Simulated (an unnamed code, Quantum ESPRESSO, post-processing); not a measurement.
# honeycomb AsSb, 1 layer in a field-effect set-up, part 5 of 8

Aim: where the induced charge goes and how the bands change when honeycomb AsSb, 1 layer is doped by a gate.

Quantum ESPRESSO 7.5; plane-wave DFT, PBE, GBRV ultrasoft pseudopotentials; geometry by the unnamed code with PAW datasets.

So far. Step 7 (Self-consistent run: charge -0.0516 e against a gate): The run needed 13 iterations to bring the estimated error under 1e-07 Ry. Step 8 (Valence density): The density integrates to 20.052 electrons, as the 20.05 of the input ask.

**11. Self-consistent run: charge 0.0516 e against a gate**

The input, g2.in:

```
&control
  prefix = 'g2'
  outdir = './out'
  pseudo_dir = './pseudo'
  calculation = 'scf'
  tprnfor = .true.
  tefield = .true.
  dipfield = .true.
  gate = .true.
/
&system
  ibrav = 0
  nat = 2
  ntyp = 2
  ecutwfc = 40
  ecutrho = 200
  occupations = 'smearing'
  smearing = 'fd'
  degauss = 0.004
  edir = 3
  emaxpos = 0.234599
  eopreg = 0.01
  eamp = 0.0
  zgate = 0.246599
  block = .true.
  block_1 = 0.161565
  block_2 = 0.331633
  block_height = 2.0
  tot_charge = 0.0516
  nbnd = 16
/
&electrons
  conv_thr = 1e-07
  mixing_beta = 0.4
  electron_maxstep = 120
  mixing_mode = 'local-TF'
  startingpot = 'file'
/
ATOMIC_SPECIES
  Sb  121.7600  sb_pbe_v1.4.uspp.F.UPF
  As  74.9216  as_pbe_v1.uspp.F.UPF
CELL_PARAMETERS angstrom
  3.86416307856047 0.00000000000000 -0.00000000000000
  -1.93208153928023 3.34646339039925 0.00000000000000
  -0.00000000000000 0.00000000000000 23.52000000000000
ATOMIC_POSITIONS crystal
  Sb  0.666666666667 0.333333333333 0.467921245202
  As  0.333333333333 0.666666666667 0.532078754798
K_POINTS automatic
  12 12 1 0 0 0
```

On the command line:

```bash
$ cp -r out/g1.save out/g2.save
$ OMP_NUM_THREADS=1 mpirun -n 4 pw.x -nk 4 -in g2.in > g2.out
```

The program printed:

```text
[banner, memory and clock lines left out]
Program PWSCF v.7.5 starts
[...]
Message from routine setup:
[...]
number of electrons       =        19.95
     number of Kohn-Sham states=           16
     kinetic-energy cutoff     =      40.0000  Ry
     charge density cutoff     =     200.0000  Ry
[...]
number of k points=    19  Fermi-Dirac smearing, width (Ry)=  0.0040
[...]
Dense  grid:    98313 G-vectors     FFT dimensions: (  36,  36, 216)
[...]
The initial density is read from file :
[...]
negative rho (up, down):  4.300E-04 0.000E+00
[...]
Starting wfcs are   13 randomized atomic wfcs +    3 random wfcs
[...]
negative rho (up, down):  7.070E-04 0.000E+00
[...]
estimated scf accuracy    <       0.14838258 Ry
[...]
negative rho (up, down):  3.237E-03 0.000E+00
[...]
estimated scf accuracy    <       0.06629711 Ry
[...]
negative rho (up, down):  3.400E-03 0.000E+00
[...]
estimated scf accuracy    <       0.00479660 Ry
[...]
negative rho (up, down):  2.859E-03 0.000E+00
[...]
estimated scf accuracy    <       0.00109636 Ry
[...]
negative rho (up, down):  4.018E-04 0.000E+00
[...]
estimated scf accuracy    <       0.00082244 Ry
[...]
negative rho (up, down):  1.703E-04 0.000E+00
[...]
estimated scf accuracy    <       0.00055928 Ry
[...]
negative rho (up, down):  7.149E-04 0.000E+00
[...]
estimated scf accuracy    <       0.00050510 Ry
[...]
negative rho (up, down):  1.212E-03 0.000E+00
[...]
estimated scf accuracy    <       0.00023174 Ry
[...]
negative rho (up, down):  1.103E-03 0.000E+00
[...]
estimated scf accuracy    <       0.00023579 Ry
[...]
negative rho (up, down):  1.175E-03 0.000E+00
[...]
estimated scf accuracy    <       0.00007462 Ry
[...]
negative rho (up, down):  7.505E-04 0.000E+00
[...]
estimated scf accuracy    <       0.00001791 Ry
[...]
negative rho (up, down):  4.302E-04 0.000E+00
[...]
estimated scf accuracy    <       0.00000335 Ry
[...]
negative rho (up, down):  4.308E-04 0.000E+00
[...]
Total length         44.0019 bohr
[...]
estimated scf accuracy    <       0.00000138 Ry
[...]
negative rho (up, down):  4.410E-04 0.000E+00
[...]
Computed dipole along edir(3) :
[...]
Dipole                0.3104 Ry au,          0.7889 Debye
        Dipole field          0.0019 Ry au,
        Potential amp.       -0.1672 Ry
        Total length         44.0019 bohr
[...]
the Fermi energy is    -3.3271 ev
!    total energy              =    -223.10869570 Ry
     estimated scf accuracy    <       0.00000007 Ry
     smearing contrib. (-TS)   =      -0.00045819 Ry
     internal energy E=F+TS    =    -223.10823751 Ry
[...]
one-electron contribution =    -705.98396770 Ry
     hartree contribution      =     354.88361351 Ry
     xc contribution           =     -75.49191820 Ry
     ewald contribution        =     201.22819407 Ry
     electric field correction =       0.00058984 Ry
     gate field correction     =       2.25525098 Ry
     convergence has been achieved in  14 iterations
     negative rho (up, down):  4.410E-04 0.000E+00
[...]
Total force =     0.011666     Total SCF correction =     0.000494
[...]
```

Numbers from this step:

* Fermi energy: -3.327 eV

**12. Valence density**

The input, g2.rho.in:

```
&inputpp
  prefix = 'g2'
  outdir = './out'
  filplot = 'g2.rho.dat'
  plot_num = 0
/
```

On the command line:

```bash
$ OMP_NUM_THREADS=1 mpirun -n 4 pp.x -in g2.rho.in > g2.rho.out
```

Numbers from this step:

* electrons by integration: 19.95 e

**13. Potential by pp.x**

The vacuum level is read from the electrostatic potential (plot_num = 11), averaged over planes.

The input, g2.pot.in:

```
&inputpp
  prefix = 'g2'
  outdir = './out'
  filplot = 'g2.pot.dat'
  plot_num = 11
/
```

On the command line:

```bash
$ OMP_NUM_THREADS=1 mpirun -n 4 pp.x -in g2.pot.in > g2.pot.out
```

**14. Band structure: charge 0.0516 e against a gate**

The input, g2.bands.in:

```
&control
  prefix = 'g2.bands'
  outdir = './out'
  pseudo_dir = './pseudo'
  calculation = 'bands'
  tefield = .true.
  dipfield = .true.
  gate = .true.
/
&system
  ibrav = 0
  nat = 2
  ntyp = 2
  ecutwfc = 40
  ecutrho = 200
  occupations = 'smearing'
  smearing = 'fd'
  degauss = 0.004
  edir = 3
  emaxpos = 0.234599
  eopreg = 0.01
  eamp = 0.0
  zgate = 0.246599
  block = .true.
  block_1 = 0.161565
  block_2 = 0.331633
  block_height = 2.0
  tot_charge = 0.0516
  nbnd = 16
/
&electrons
  conv_thr = 1e-07
  mixing_beta = 0.4
  electron_maxstep = 120
  mixing_mode = 'local-TF'
/
ATOMIC_SPECIES
  Sb  121.7600  sb_pbe_v1.4.uspp.F.UPF
  As  74.9216  as_pbe_v1.uspp.F.UPF
CELL_PARAMETERS angstrom
  3.86416307856047 0.00000000000000 -0.00000000000000
  -1.93208153928023 3.34646339039925 0.00000000000000
  -0.00000000000000 0.00000000000000 23.52000000000000
ATOMIC_POSITIONS crystal
  Sb  0.666666666667 0.333333333333 0.467921245202
  As  0.333333333333 0.666666666667 0.532078754798
K_POINTS crystal_b
4
  0.0000000000 0.0000000000 0.0000000000 14
  0.5000000000 0.0000000000 0.0000000000 14
  0.3333333333 0.3333333333 0.0000000000 14
  0.0000000000 0.0000000000 0.0000000000 1
```

On the command line:

```bash
$ cp -r out/g2.save out/g2.bands.save
$ cp out/g2.xml out/g2.bands.xml
$ OMP_NUM_THREADS=1 mpirun -n 4 pw.x -nk 4 -in g2.bands.in > g2.bands.out
```

The program printed:

```text
[banner, memory and clock lines left out]
Program PWSCF v.7.5 starts
[citation notice left out]

[...]
Message from routine setup:
[...]
bravais-lattice index     =            0
     lattice parameter (alat)  =       7.3022  a.u.
     unit-cell volume          =    2052.4635 (a.u.)^3
     number of atoms/cell      =            2
     number of atomic types    =            2
     number of electrons       =        19.95
     number of Kohn-Sham states=           16
     kinetic-energy cutoff     =      40.0000  Ry
     charge density cutoff     =     200.0000  Ry
     Exchange-correlation= SLA  PW   PBE  PBE
                           (   1   4   3   4   0   0   0)

[...]
PseudoPot. # 1 for Sb read from file:
     ./pseudo/sb_pbe_v1.4.uspp.F.UPF
     Pseudo is Ultrasoft + core correction, Zval = 15.0
     Generated by new atomic code, or converted to UPF format
     Using radial grid of  891 points,  6 beta functions with:
                l(1) =   0
                l(2) =   0
                l(3) =   1
                l(4) =   1
                l(5) =   2
                l(6) =   2
     Q(r) pseudized with  8 coefficients,  rinner =    1.350   1.350   1.350
                                                       1.350   1.350

     PseudoPot. # 2 for As read from file:
     ./pseudo/as_pbe_v1.uspp.F.UPF
     Pseudo is Ultrasoft + core correction, Zval =  5.0
     Generated by new atomic code, or converted to UPF format
     Using radial grid of  875 points,  6 beta functions with:
                l(1) =   0
                l(2) =   0
                l(3) =   1
                l(4) =   1
                l(5) =   2
                l(6) =   2
     Q(r) pseudized with  8 coefficients,  rinner =    1.300   1.300   1.300
                                                       1.300   1.300

     atomic species   valence    mass     pseudopotential
     Sb               15.00   121.76000     Sb( 1.00)
     As                5.00    74.92160     As( 1.00)

      6 Sym. Ops. (no inversion) found

                                    s                        frac. trans.

      isym =  1     identity

 cryst.   s( 1) = (     1          0          0      )
                  (     0          1          0      )
                  (     0          0          1      )

 cart.    s( 1) = (  1.0000000 -0.0000000  0.0000000 )
                  (  0.0000000  1.0000000  0.0000000 )
                  (  0.0000000  0.0000000  1.0000000 )

      isym =  2     120 deg rotation - cryst. axis [0,0,1]

 cryst.   s( 2) = (     0          1          0      )
                  (    -1         -1          0      )
                  (     0          0          1      )

 cart.    s( 2) = ( -0.5000000 -0.8660254  0.0000000 )
                  (  0.8660254 -0.5000000  0.0000000 )
                  (  0.0000000  0.0000000  1.0000000 )

      isym =  3     120 deg rotation - cryst. axis [0,0,-1]

 cryst.   s( 3) = (    -1         -1          0      )
                  (     1          0          0      )
                  (     0          0          1      )

 cart.    s( 3) = ( -0.5000000  0.8660254  0.0000000 )
                  ( -0.8660254 -0.5000000  0.0000000 )
                  (  0.0000000  0.0000000  1.0000000 )

      isym =  4     inv. 180 deg rotation - cart. axis [1,0,0]

 cryst.   s( 4) = (    -1          0          0      )
                  (     1          1          0      )
                  (     0          0          1      )

 cart.    s( 4) = ( -1.0000000  0.0000000  0.0000000 )
                  (  0.0000000  1.0000000  0.0000000 )
                  (  0.0000000  0.0000000  1.0000000 )

      isym =  5     inv. 180 deg rotation - cryst. axis [0,1,0]

 cryst.   s( 5) = (     1          1          0      )
                  (     0         -1          0      )
                  (     0          0          1      )

 cart.    s( 5) = (  0.5000000  0.8660254  0.0000000 )
                  (  0.8660254 -0.5000000  0.0000000 )
                  (  0.0000000  0.0000000  1.0000000 )

      isym =  6     inv. 180 deg rotation - cryst. axis [1,1,0]

 cryst.   s( 6) = (     0         -1          0      )
                  (    -1          0          0      )
                  (     0          0          1      )

 cart.    s( 6) = (  0.5000000 -0.8660254  0.0000000 )
                  ( -0.8660254 -0.5000000  0.0000000 )
                  (  0.0000000  0.0000000  1.0000000 )

[...]
number of k points=    43  Fermi-Dirac smearing, width (Ry)=  0.0040
[...]
Dense  grid:    98313 G-vectors     FFT dimensions: (  36,  36, 216)

     Smooth grid:    70205 G-vectors     FFT dimensions: (  30,  30, 180)

     Adding charged plate to compensate the charge of the system - add_gatefield
     see PRB 89, 245406 (2014), works only for 2D systems perpendicular to z
                                i.e. 3rd lattice vector is (0,0,c)

        prefactor of the potential in [Ha a.u.]:     0.007021
               position of the gate within cell:     0.24660
         ion-gate + gate-gate contribution to the total energy:     2.255251
                         gate-gate contribution:     0.002684

        Adding potential to prevent charge spilling into region of the gate
        Potential is linearly increased and decreased within the first/last eopreg of block_size
        block_size =  0.17007 in units of unit cell length
        block_height =  2.00000 in Ry

     The potential is recalculated from file :
     ./out/g2.bands.save/charge-density

     negative rho (up, down):  4.410E-04 0.000E+00

     Adding external electric field

     Computed dipole along edir(3) :
        Elec. dipole         -1.3863 Ry au,         -3.5236 Debye
        Ion. dipole          -1.3844 Ry au,         -3.5188 Debye
        Dipole                0.3104 Ry au,          0.7889 Debye
        Dipole field          0.0019 Ry au,

        Potential amp.       -0.1672 Ry
        Total length         44.0019 bohr

     Starting wfcs are   13 randomized atomic wfcs +    3 random wfcs

     Band Structure Calculation
     Davidson diagonalization with overlap

     Computing kpt #:     1  of    11 on this pool

     Computing kpt #:     2  of    11 on this pool

     Computing kpt #:     3  of    11 on this pool

     Computing kpt #:     4  of    11 on this pool

     Computing kpt #:     5  of    11 on this pool

     Computing kpt #:     6  of    11 on this pool

     Computing kpt #:     7  of    11 on this pool

     Computing kpt #:     8  of    11 on this pool

     Computing kpt #:     9  of    11 on this pool

     Computing kpt #:    10  of    11 on this pool

     Computing kpt #:    11  of    11 on this pool

     ethr =  5.01E-10,  avg # of iterations = 66.3

     End of band structure calculation

          k = 0.0000 0.0000 0.0000 (  8819 PWs)   bands (ev):

   -31.6862 -31.6862 -31.6164 -31.6164 -31.5984 -15.5363  -9.8544  -3.6261
    -3.2336  -3.2336  -1.4332   0.1070   0.1070   1.6752   2.1573   2.9536

          k = 0.0357 0.0206 0.0000 (  8825 PWs)   bands (ev):

   -31.6862 -31.6860 -31.6165 -31.6164 -31.5983 -15.5215  -9.8527  -3.6195
    -3.4172  -3.2678  -1.2703   0.0596   0.1411   1.6944   2.1751   2.9714

[...]
```

Numbers from this step:

```
valence top, on the run's zero       : -3.234 eV
conduction bottom, on the run's zero : -1.674 eV
gap by band count                    : 1.560 eV
```

Band numbers count within the set of bands kept for display. The electronic bands at the labelled points (eV, zero at the Fermi level; # counts the bands kept):

```
  point     #1     #2     #3     #4    #5    #6    #7    #8
      Γ  -6.53  -0.30   0.09   0.09  1.89  3.43  3.43  5.00
halfway  -6.70  -2.69  -0.90  -0.24  1.77  4.09  4.18  5.75
      M  -8.03  -2.98  -1.55  -1.27  1.92  3.14  4.24  6.07
halfway  -8.10  -3.23  -2.08  -1.26  2.47  3.54  4.00  6.50
      K  -8.31  -3.72  -1.86  -1.47  1.94  3.97  4.65  7.83
halfway  -6.84  -2.69  -1.86  -0.23  2.69  3.33  4.41  6.03
      Γ  -6.53  -0.30   0.09   0.09  1.89  3.43  3.43  5.00
```

The electronic bands as a text plot (rows in eV, shown from -8.0 to 6.3 only):

```
    6.0 |*    *********   ********                  *********   *
    5.4 |**********                                     *********
    4.8 |****                         *************           ***
    4.2 |       ********************** *****       **********
    3.6 |*******     *****        *****     ***     ****     ****
    3.0 |  **             ********             *****    ******
    2.4 |  ******               ******      *****   ****     *
    1.8 |**      ***************      ******                  ***
    1.2 |
    0.6 |
    0.0 |***********                                *************
   -0.6 |**** ***** ****                       *****     ********
   -1.2 |    *     ********************** *****       ***  **
   -1.8 |     ***         *********   ******        **   **
   -2.3 |        **                ***      ********  ***
   -2.9 |          *****************           *******
   -3.5 |                           ***********
   -4.1 |
   -4.7 |
   -5.3 |
   -5.9 |
   -6.5 |***********                                  ***********
   -7.1 |           ****                         *****
   -7.7 |               *****                 ***
         Γ                   M           K                      Γ
```

An edge by band count lies at the Fermi level or within reach of the smearing, so that band is partly filled.

Along this path the valence top lies at Γ and the conduction bottom between Γ and M.

**15. Induced charge**

Planar mean against z:

z (Å), planar mean (e/Å³) and a bar from the least value:
```
        4    0.00000 ###########################
        5    0.00000 ###########################
        6    0.00000 ###########################
        7   -0.00006 ###########################
        8   -0.00038 ######################
        9   -0.00138 ######
       10   -0.00180 
       11   -0.00023 ########################
       12   -0.00045 ####################
       13    0.00017 ##############################
       14    0.00007 ############################
       15    0.00001 ############################
       16    0.00000 ###########################
       17    0.00000 ###########################
```

The running integral, electrons below z by z:

```
z (Å)  running integral, electrons below z (e/Å²)
  5.0                                     -1.7e-7
  5.5                                     -6.0e-7
  6.0                                     -2.1e-6
  6.5                                     -7.5e-6
  7.0                                     -2.6e-5
  7.5                                     -8.9e-5
  8.0                                     -2.4e-4
  8.5                                     -5.3e-4
  9.0                                    -0.00107
  9.5                                    -0.00200
 10.0                                    -0.00304
 10.5                                    -0.00350
 11.0                                    -0.00363
 11.5                                    -0.00385
 12.0                                    -0.00412
 12.5                                    -0.00422
 13.0                                    -0.00417
 13.5                                    -0.00407
 14.0                                    -0.00402
 14.5                                    -0.00400
 15.0                                    -0.00399
 15.5                                    -0.00399
 16.0                                    -0.00399
 16.5                                    -0.00399
 17.0                                    -0.00399
 17.5                                    -0.00399
 18.0                                    -0.00399
 18.5                                    -0.00399
 19.0                                    -0.00399
 19.5                                    -0.00399
 20.0                                    -0.00399
 20.5                                    -0.00399
 21.0                                    -0.00399
 21.5                                    -0.00399
 22.0                                    -0.00399
 22.5                                    -0.00399
 23.0                                    -0.00399
```

(Part 5 of 8 ends here.)

[Logs are printed without paths, hosts, clocks, repeated set-up lines and the standing remarks that a program may print on its own settings, such as how far it seeks lower states.]

[Hosts, paths, dates, database ids (printed as entryN), source tags and the programs' standing remarks are cut or masked in the printed files.]

[Maps of the electrostatic potential energy from the unnamed code leave out the sawtooth potential of an applied field or a dipole correction, so their vacuum need not be flat; planar profiles and work functions include it.]
